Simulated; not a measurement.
# CuI (Marshite, F-43m): phonons against volume, part 3 of 4

Aim: how the vibrations of CuI (Marshite) shift with volume, and the expansion that follows.

DFT PBE, scalar-relativistic, plane waves, PAW.

So far, highest frequency (cm⁻¹): step 5 (lattice dynamics at this volume, V/V0 1) 139.

The database entry behind the starting cell differs from later determinations by our own check (about 0.15 % long (mineral sample)), so it need not match the best structure at ambient conditions.

## 7. Lattice dynamics at this volume, V/V0 1.015

The same q-mesh and k-mesh are kept at every volume, so that much of their error can cancel in the differences.

input.yaml

```yaml
crystal:
  lattice:
    - [0.0, 3.0545898505, 3.0545898505]
    - [3.0545898505, 0.0, 3.0545898505]
    - [3.0545898505, 3.0545898505, 0.0]
  atoms:
    - { symbol: Cu, position: [0.25, 0.25, 0.25] }
    - { symbol: I, position: [0.0, 0.0, 0.0] }
kpoints:
  mp_grid: { grid: [8, 8, 8] }
hamiltonian:
  xc: pbe
scf:
  occupations: { method: fixed }
output:
  eigenvalues: true
phonons:
  method: dfpt
  dielectric: true
  rigid_motions: translations
  qmesh: [4, 4, 4]
  temperatures: { t_max: 1000, t_step: 50 }
  qpath:
    path:
      - [[0.0, 0.0, 0.0], [-0.5, -0.5, 0.0], [-0.375, -0.375, 0.25]]
      - [[-0.375, 0.0, 0.375], [0.0, 0.0, 0.0], [0.0, 0.0, 0.5], [-0.5, -0.25, 0.25], [-0.5, -0.5, 0.0]]
    npoints: 10
```

Command:

```bash
$ dft run input.yaml --threads 4 --pin off --max-ram 8192MiB --backend cpu --events-out ev --progress --plain --runs-dir out
```

Numbers of over 12 decimals in the logs are rounded to 6 here.

The log of the run:

```text
[...]
Crystal: 2 atoms, lattice volume = 57.002 Å³
Basis set: ecut = 420 eV, 1139 PW (Γ), exchange–correlation on 60×60×60 points (8 copies of the dense FFT grid, shifted against one another)
Bands: 22, of which v1, the nominal top of the filled ones, is band 18 counted from 1 (17 counted from 0)
Symmetry: 24 space group operations
[...]
optical modes at Γ + LO–TO along q̂ = [0.0000, 1.0000, 0.0000]:
      ω (cm⁻¹)  modes    IR ((D/Å)²/amu)
        116.75      2             1.4041
        133.31      1             0.7020
  optical modes at Γ + LO–TO along q̂ = [0.0000, 0.0000, 1.0000]:
      ω (cm⁻¹)  modes    IR ((D/Å)²/amu)
        116.75      2             1.4041
        133.31      1             0.7020
--- Phonons (arbitrary-q DFPT): 8 irreducible q on the 4×4×4 mesh ---
[...]
interpolated dispersion: 63 rows × 6 modes
[...]
[key lines of the parts left out:]
SCF converged after 8 iterations
Free energy (F): -14138.364821 eV
Fermi energy:    7.830028 eV
```

It took 3.2 min on 4 threads of Arm Neoverse V1, shared host; peak memory 1.7 GiB; 12 min of CPU time.

LO-TO term included. The phonon branches at the labelled points (cm⁻¹):

```
    point  branch 1  branch 2  branch 3  branch 4  branch 5  branch 6
        Γ         0         0         0       117       117       133
  halfway        41        41        73       121       121       133
        X        50        50       115       120       127       127
  halfway        49        54       113       117       126       130
        U        48        59       109       117       125       132
jump to K        48        59       109       117       125       132
  halfway        32        49        77       120       123       131
        Γ         0         0         0       117       117       133
  halfway        29        29        72       119       119       133
        L        38        38       102       121       121       130
  halfway        46        55       100       121       124       132
        W        58        58       110       112       128       132
  halfway        54        54       112       115       127       130
        X        50        50       115       120       127       127
```

The phonon branches as a text plot (rows in cm⁻¹):

```
    131 |*********     ****************************************
    125 |       *************  **                   *************
    119 |*******     *** ********************************      **
    114 |            ****                                ********
    108 |           *    **                              ***
    103 |         **       *                    ***** ***
     97 |                   *                  *     *
     92 |        *           **               *
     86 |       *              *
     81 |                                    *
     75 |      *                *
     69 |                                   *
     64 |                        *
     58 |    **         *******            *           ******
     53 |             **       *  **                 ** *    ****
     47 |   *   *************   *         *         * **
     42 |      *             **  *                ****
     36 |    **                *    *         *****
     31 |  **                   * **     *  **
     25 |                        *  *      *
     19 |  *                      ** *    *
     14 | *                         **  **
      8 | *                          *  *
      3 |*                            **
         Γ           X  U|K            Γ         L        W     X
```

No mode is imaginary beyond numerical noise at the solved wavevectors. The highest zone-centre mode (no LO–TO term) moved by -4.6 % for a volume change of +1.5 %.

## 8. A cell at another volume, V/V0 0.985

Symmetry fixes every atom, so a single point at the scaled cell gives the energy and pressure of this member.

input.yaml, the sections that differ from step 7:

```yaml
crystal:
  lattice:
    - [0.0, 3.0241939052, 3.0241939052]
    - [3.0241939052, 0.0, 3.0241939052]
    - [3.0241939052, 3.0241939052, 0.0]
  atoms:
    - { symbol: Cu, position: [0.25, 0.25, 0.25] }
    - { symbol: I, position: [0.0, 0.0, 0.0] }
output:
  forces: true
  stress: true
  eigenvalues: true
# kpoints, hamiltonian, scf: as in step 7
# phonons: removed
```

The log of the run:

```text
[...]
Crystal: 2 atoms, lattice volume = 55.317 Å³
Basis set: ecut = 420 eV, 1067 PW (Γ), exchange–correlation on 60×60×60 points (8 copies of the dense FFT grid, shifted against one another)
Bands: 22, of which v1, the nominal top of the filled ones, is band 18 counted from 1 (17 counted from 0)
Symmetry: 24 space group operations
[...]
k-points: 29 of 512 (time reversal used)
[...]
--- Band table (eV; the first three rows and the last of 29) ---
  k-point 0: bands = [... 14 lower, 6.3826, 8.2612, 8.2612, 8.2612, 9.4016, 13.1297, 13.1297, 13.1297]
  k-point 1: bands = [... 14 lower, 6.3764, 7.6335, 8.1434, 8.1434, 10.0961, 13.0409, 13.3500, 13.3500]
  k-point 2: bands = [... 14 lower, 6.3734, 6.9697, 7.8842, 7.8842, 10.5289, 13.6903, 13.6903, 13.7471]
  k-point 28: bands = [... 14 lower, 6.3312, 6.4669, 6.6381, 6.9834, 12.7732, 12.9135, 14.2811, 14.6429]
[key lines of the parts left out:]
SCF converged after 6 iterations
Free energy (F): -14138.364698 eV
Fermi energy:    8.261156 eV
P = ⅓ Tr σ = 0.6143 GPa (6.143 kbar)
```

It took 1.1 s on 4 threads; peak memory 0.36 GiB; 3.6 s of CPU time.

The run ends at a pressure of 0.61 GPa.

## 9. Lattice dynamics at this volume, V/V0 0.985

Phonons at this volume give one point of F(V, T); meshes stay fixed along the series.

input.yaml, the sections that differ from step 8:

```yaml
output:
  eigenvalues: true
phonons:
  method: dfpt
  dielectric: true
  rigid_motions: translations
  qmesh: [4, 4, 4]
  temperatures: { t_max: 1000, t_step: 50 }
  qpath:
    path:
      - [[0.0, 0.0, 0.0], [-0.5, -0.5, 0.0], [-0.375, -0.375, 0.25]]
      - [[-0.375, 0.0, 0.375], [0.0, 0.0, 0.0], [0.0, 0.0, 0.5], [-0.5, -0.25, 0.25], [-0.5, -0.5, 0.0]]
    npoints: 10
# crystal, kpoints, hamiltonian, scf: as in step 8
```

The log of the run:

```text
[...]
Crystal: 2 atoms, lattice volume = 55.317 Å³
Basis set: ecut = 420 eV, 1067 PW (Γ), exchange–correlation on 60×60×60 points (8 copies of the dense FFT grid, shifted against one another)
Bands: 22, of which v1, the nominal top of the filled ones, is band 18 counted from 1 (17 counted from 0)
Symmetry: 24 space group operations
[...]
optical modes at Γ + LO–TO along q̂ = [0.0000, 1.0000, 0.0000]:
      ω (cm⁻¹)  modes    IR ((D/Å)²/amu)
        128.23      2             1.2926
        142.61      1             0.6463
  optical modes at Γ + LO–TO along q̂ = [0.0000, 0.0000, 1.0000]:
      ω (cm⁻¹)  modes    IR ((D/Å)²/amu)
        128.23      2             1.2926
        142.61      1             0.6463
--- Phonons (arbitrary-q DFPT): 8 irreducible q on the 4×4×4 mesh ---
[...]
interpolated dispersion: 63 rows × 6 modes
[...]
[key lines of the parts left out:]
SCF converged after 8 iterations
Free energy (F): -14138.364698 eV
Fermi energy:    8.261188 eV
```

The job ended after 3.2 min (4 threads; peak memory 1.6 GiB).

No mode is imaginary beyond numerical noise at the solved wavevectors. The highest zone-centre mode (no LO–TO term) moved by +4.7 % for a volume change of -1.5 %.

## 10. A cell at another volume, V/V0 1.03

Symmetry fixes every atom, so a single point at the scaled cell gives the energy and pressure of this member.

The cell differs from the one that the last finished run ended in (a 4.277 → 4.341 Å, b 4.277 → 4.341 Å, c 4.277 → 4.341 Å).

input.yaml, the sections that differ from step 9:

```yaml
crystal:
  lattice:
    - [0.0, 3.0695635695, 3.0695635695]
    - [3.0695635695, 0.0, 3.0695635695]
    - [3.0695635695, 3.0695635695, 0.0]
  atoms:
    - { symbol: Cu, position: [0.25, 0.25, 0.25] }
    - { symbol: I, position: [0.0, 0.0, 0.0] }
output:
  forces: true
  stress: true
  eigenvalues: true
# kpoints, hamiltonian, scf: as in step 9
# phonons: removed
```

The log of the run:

```text
[...]
Crystal: 2 atoms, lattice volume = 57.844 Å³
Basis set: ecut = 420 eV, 1139 PW (Γ), exchange–correlation on 60×60×60 points (8 copies of the dense FFT grid, shifted against one another)
Bands: 22, of which v1, the nominal top of the filled ones, is band 18 counted from 1 (17 counted from 0)
Symmetry: 24 space group operations
[...]
k-points: 29 of 512 (time reversal used)
[...]
--- Band table (eV; the first three rows and the last of 29) ---
  k-point 0: bands = [... 14 lower, 5.9232, 7.6243, 7.6243, 7.6243, 8.6517, 12.5374, 12.5374, 12.5374]
  k-point 1: bands = [... 14 lower, 5.9176, 7.0471, 7.5189, 7.5189, 9.3340, 12.4204, 12.7443, 12.7443]
  k-point 2: bands = [... 14 lower, 5.9152, 6.4532, 7.2851, 7.2851, 9.8115, 13.0174, 13.0692, 13.0692]
  k-point 28: bands = [... 14 lower, 5.8872, 6.0007, 6.1545, 6.4776, 11.9708, 12.2826, 13.5946, 14.0268]
[key lines of the parts left out:]
SCF converged after 6 iterations
Free energy (F): -14138.360532 eV
Fermi energy:    7.624274 eV
P = ⅓ Tr σ = -1.0648 GPa (-10.648 kbar)
```

Elapsed: 1.1 s, on 4 threads; peak memory 0.36 GiB; 3.8 s of CPU time.

The run ends at a pressure of -1.06 GPa.

## 11. Phonons, V/V0 1.03

Phonons at this volume give one point of F(V, T); meshes stay fixed along the series.

input.yaml, the sections that differ from step 10:

```yaml
output:
  eigenvalues: true
phonons:
  method: dfpt
  dielectric: true
  rigid_motions: translations
  qmesh: [4, 4, 4]
  temperatures: { t_max: 1000, t_step: 50 }
  qpath:
    path:
      - [[0.0, 0.0, 0.0], [-0.5, -0.5, 0.0], [-0.375, -0.375, 0.25]]
      - [[-0.375, 0.0, 0.375], [0.0, 0.0, 0.0], [0.0, 0.0, 0.5], [-0.5, -0.25, 0.25], [-0.5, -0.5, 0.0]]
    npoints: 10
# crystal, kpoints, hamiltonian, scf: as in step 10
```

The log of the run:

```text
[...]
Crystal: 2 atoms, lattice volume = 57.844 Å³
Basis set: ecut = 420 eV, 1139 PW (Γ), exchange–correlation on 60×60×60 points (8 copies of the dense FFT grid, shifted against one another)
Bands: 22, of which v1, the nominal top of the filled ones, is band 18 counted from 1 (17 counted from 0)
Symmetry: 24 space group operations
[...]
optical modes at Γ + LO–TO along q̂ = [0.0000, 1.0000, 0.0000]:
      ω (cm⁻¹)  modes    IR ((D/Å)²/amu)
        111.14      2             1.4588
        128.88      1             0.7294
  optical modes at Γ + LO–TO along q̂ = [0.0000, 0.0000, 1.0000]:
      ω (cm⁻¹)  modes    IR ((D/Å)²/amu)
        111.14      2             1.4588
        128.88      1             0.7294
--- Phonons (arbitrary-q DFPT): 8 irreducible q on the 4×4×4 mesh ---
[...]
interpolated dispersion: 63 rows × 6 modes
[...]
[key lines of the parts left out:]
SCF converged after 8 iterations
Free energy (F): -14138.360532 eV
Fermi energy:    7.624283 eV
```

Run time: 3.2 min. Hardware: 4 threads; peak memory 1.7 GiB; 12 min of CPU time.

No mode is imaginary beyond numerical noise at the solved wavevectors. The highest zone-centre mode (no LO–TO term) moved by -9.2 % for a volume change of +3.0 %.

## 12. A cell at another volume, V/V0 0.97

Symmetry fixes every atom, so a single point at the scaled cell gives the energy and pressure of this member.

The cell differs from the one that the last finished run ended in (a 4.341 → 4.255 Å, b 4.341 → 4.255 Å, c 4.341 → 4.255 Å).

input.yaml, the sections that differ from step 11:

```yaml
crystal:
  lattice:
    - [0.0, 3.008764076, 3.008764076]
    - [3.008764076, 0.0, 3.008764076]
    - [3.008764076, 3.008764076, 0.0]
  atoms:
    - { symbol: Cu, position: [0.25, 0.25, 0.25] }
    - { symbol: I, position: [0.0, 0.0, 0.0] }
output:
  forces: true
  stress: true
  eigenvalues: true
# kpoints, hamiltonian, scf: as in step 11
# phonons: removed
```

The log of the run:

```text
[...]
Crystal: 2 atoms, lattice volume = 54.475 Å³
Basis set: ecut = 420 eV, 1067 PW (Γ), exchange–correlation on 60×60×60 points (8 copies of the dense FFT grid, shifted against one another)
Bands: 22, of which v1, the nominal top of the filled ones, is band 18 counted from 1 (17 counted from 0)
Symmetry: 24 space group operations
[...]
k-points: 29 of 512 (time reversal used)
[...]
--- Band table (eV; the first three rows and the last of 29) ---
  k-point 0: bands = [... 14 lower, 6.5440, 8.4872, 8.4872, 8.4872, 9.6688, 13.3394, 13.3394, 13.3394]
  k-point 1: bands = [... 14 lower, 6.5375, 7.8413, 8.3649, 8.3649, 10.3667, 13.2614, 13.5645, 13.5645]
  k-point 2: bands = [... 14 lower, 6.5343, 7.1520, 8.0965, 8.0965, 10.7821, 13.9102, 13.9102, 14.0073]
  k-point 28: bands = [... 14 lower, 6.4870, 6.6307, 6.8082, 7.1616, 13.0561, 13.1374, 14.5237, 14.8610]
[key lines of the parts left out:]
SCF converged after 6 iterations
Free energy (F): -14138.359733 eV
Fermi energy:    8.487224 eV
P = ⅓ Tr σ = 1.2868 GPa (12.868 kbar)
```

Run time: 1.1 s. Hardware: 4 threads; peak memory 0.36 GiB; 3.8 s of CPU time.

The run ends at a pressure of 1.29 GPa.

## 13. Lattice dynamics at this volume, V/V0 0.97

The same q-mesh and k-mesh are kept at every volume, so that much of their error can cancel in the differences.

input.yaml, the sections that differ from step 12:

```yaml
output:
  eigenvalues: true
phonons:
  method: dfpt
  dielectric: true
  rigid_motions: translations
  qmesh: [4, 4, 4]
  temperatures: { t_max: 1000, t_step: 50 }
  qpath:
    path:
      - [[0.0, 0.0, 0.0], [-0.5, -0.5, 0.0], [-0.375, -0.375, 0.25]]
      - [[-0.375, 0.0, 0.375], [0.0, 0.0, 0.0], [0.0, 0.0, 0.5], [-0.5, -0.25, 0.25], [-0.5, -0.5, 0.0]]
    npoints: 10
# crystal, kpoints, hamiltonian, scf: as in step 12
```

The log of the run:

```text
[...]
Crystal: 2 atoms, lattice volume = 54.475 Å³
Basis set: ecut = 420 eV, 1067 PW (Γ), exchange–correlation on 60×60×60 points (8 copies of the dense FFT grid, shifted against one another)
Bands: 22, of which v1, the nominal top of the filled ones, is band 18 counted from 1 (17 counted from 0)
Symmetry: 24 space group operations
[...]
optical modes at Γ + LO–TO along q̂ = [0.0000, 1.0000, 0.0000]:
      ω (cm⁻¹)  modes    IR ((D/Å)²/amu)
        134.13      2             1.2360
        147.50      1             0.6180
  optical modes at Γ + LO–TO along q̂ = [0.0000, 0.0000, 1.0000]:
      ω (cm⁻¹)  modes    IR ((D/Å)²/amu)
        134.13      2             1.2360
        147.50      1             0.6180
--- Phonons (arbitrary-q DFPT): 8 irreducible q on the 4×4×4 mesh ---
[...]
interpolated dispersion: 63 rows × 6 modes
[...]
[key lines of the parts left out:]
SCF converged after 8 iterations
Free energy (F): -14138.359733 eV
Fermi energy:    8.487248 eV
```

It took 3.2 min on 4 threads; peak memory 1.6 GiB.

LO-TO term included. Phonon branches along the path, in cm⁻¹:

```
    point  branch 1  branch 2  branch 3  branch 4  branch 5  branch 6
        Γ         0         0         0       134       134       148
  halfway        40        40        80       140       140       146
        X        48        48       126       130       146       146
  halfway        47        53       125       128       145       148
        U        46        60       118       129       144       151
jump to K        46        60       118       129       144       151
  halfway        31        50        82       138       140       146
        Γ         0         0         0       134       134       148
  halfway        28        28        77       137       137       147
        L        36        36       108       140       140       144
  halfway        45        56       108       135       142       149
        W        57        58       121       122       146       151
  halfway        52        53       124       125       146       148
        X        48        48       126       130       146       146
```

The phonon branches as a text plot (rows in cm⁻¹):

```
    148 |*******    ****************************   **************
    142 |      *****   ***********             **********
    136 |******     *       *** ***************     ****
    129 |            *******                            *     ***
    123 |           *  ***                               *******
    117 |                 *                              *
    110 |         **       **                    *** ****
    104 |        *                             **   *
     98 |                    **               *
     91 |       *              *
     85 |                       *            *
     79 |      *                            *
     72 |                        *
     66 |    **                            *
     60 |                ******                        *****
     54 |   *          **      *  **      *          ** **  ***
     47 |        ***********    *                   * **       **
     41 |      **           ***  *  *              ***
     35 |  * **                *  **     *    ******
     28 |   *                   **          **
     22 |  *                      ****    **
     16 | *                         *   **
      9 | *                          *  *
      3 |*                            **
         Γ           X  U|K            Γ         L        W     X
```

No mode is imaginary beyond numerical noise at the solved wavevectors. The highest zone-centre mode (no LO–TO term) moved by +9.6 % for a volume change of -3.0 %.

## 14. Single point at a scaled cell, V/V0 1.05

Symmetry fixes every atom, so a single point at the scaled cell gives the energy and pressure of this member.

The cell differs from the one that the last finished run ended in (a 4.255 → 4.369 Å, b 4.255 → 4.369 Å, c 4.255 → 4.369 Å).

input.yaml, the sections that differ from step 13:

```yaml
crystal:
  lattice:
    - [0.0, 3.0893040706, 3.0893040706]
    - [3.0893040706, 0.0, 3.0893040706]
    - [3.0893040706, 3.0893040706, 0.0]
  atoms:
    - { symbol: Cu, position: [0.25, 0.25, 0.25] }
    - { symbol: I, position: [0.0, 0.0, 0.0] }
output:
  forces: true
  stress: true
  eigenvalues: true
# kpoints, hamiltonian, scf: as in step 13
# phonons: removed
```

The log of the run:

```text
[...]
Crystal: 2 atoms, lattice volume = 58.967 Å³
Basis set: ecut = 420 eV, 1139 PW (Γ), exchange–correlation on 60×60×60 points (8 copies of the dense FFT grid, shifted against one another)
Bands: 22, of which v1, the nominal top of the filled ones, is band 18 counted from 1 (17 counted from 0)
Symmetry: 24 space group operations
[...]
k-points: 29 of 512 (time reversal used)
[...]
--- Band table (eV; the first three rows and the last of 29) ---
  k-point 0: bands = [... 14 lower, 5.7300, 7.3595, 7.3595, 7.3595, 8.3413, 12.2905, 12.2905, 12.2905]
  k-point 1: bands = [... 14 lower, 5.7247, 6.8029, 7.2591, 7.2591, 9.0174, 12.1626, 12.4919, 12.4919]
  k-point 2: bands = [... 14 lower, 5.7225, 6.2370, 7.0356, 7.0356, 9.5115, 12.7154, 12.8103, 12.8103]
  k-point 28: bands = [... 14 lower, 5.7001, 5.8048, 5.9515, 6.2653, 11.6350, 12.0203, 13.3079, 13.7700]
[key lines of the parts left out:]
SCF converged after 6 iterations
Free energy (F): -14138.350906 eV
Fermi energy:    7.359467 eV
P = ⅓ Tr σ = -1.6718 GPa (-16.718 kbar)
```

Run time: 1.2 s. Hardware: 4 threads; peak memory 0.36 GiB.

The run ends at a pressure of -1.67 GPa.

[end of part 3 of 4]

[Logs are printed without paths, hosts, clocks, repeated set-up lines and the standing remarks that a program may print on its own settings, such as how far it seeks lower states.]

[Hosts, paths, dates, database ids (printed as entryN), source tags and the programs' standing remarks are cut or masked in the printed files.]

[A step with changed settings may run another functional than the one named; its input shows which.]


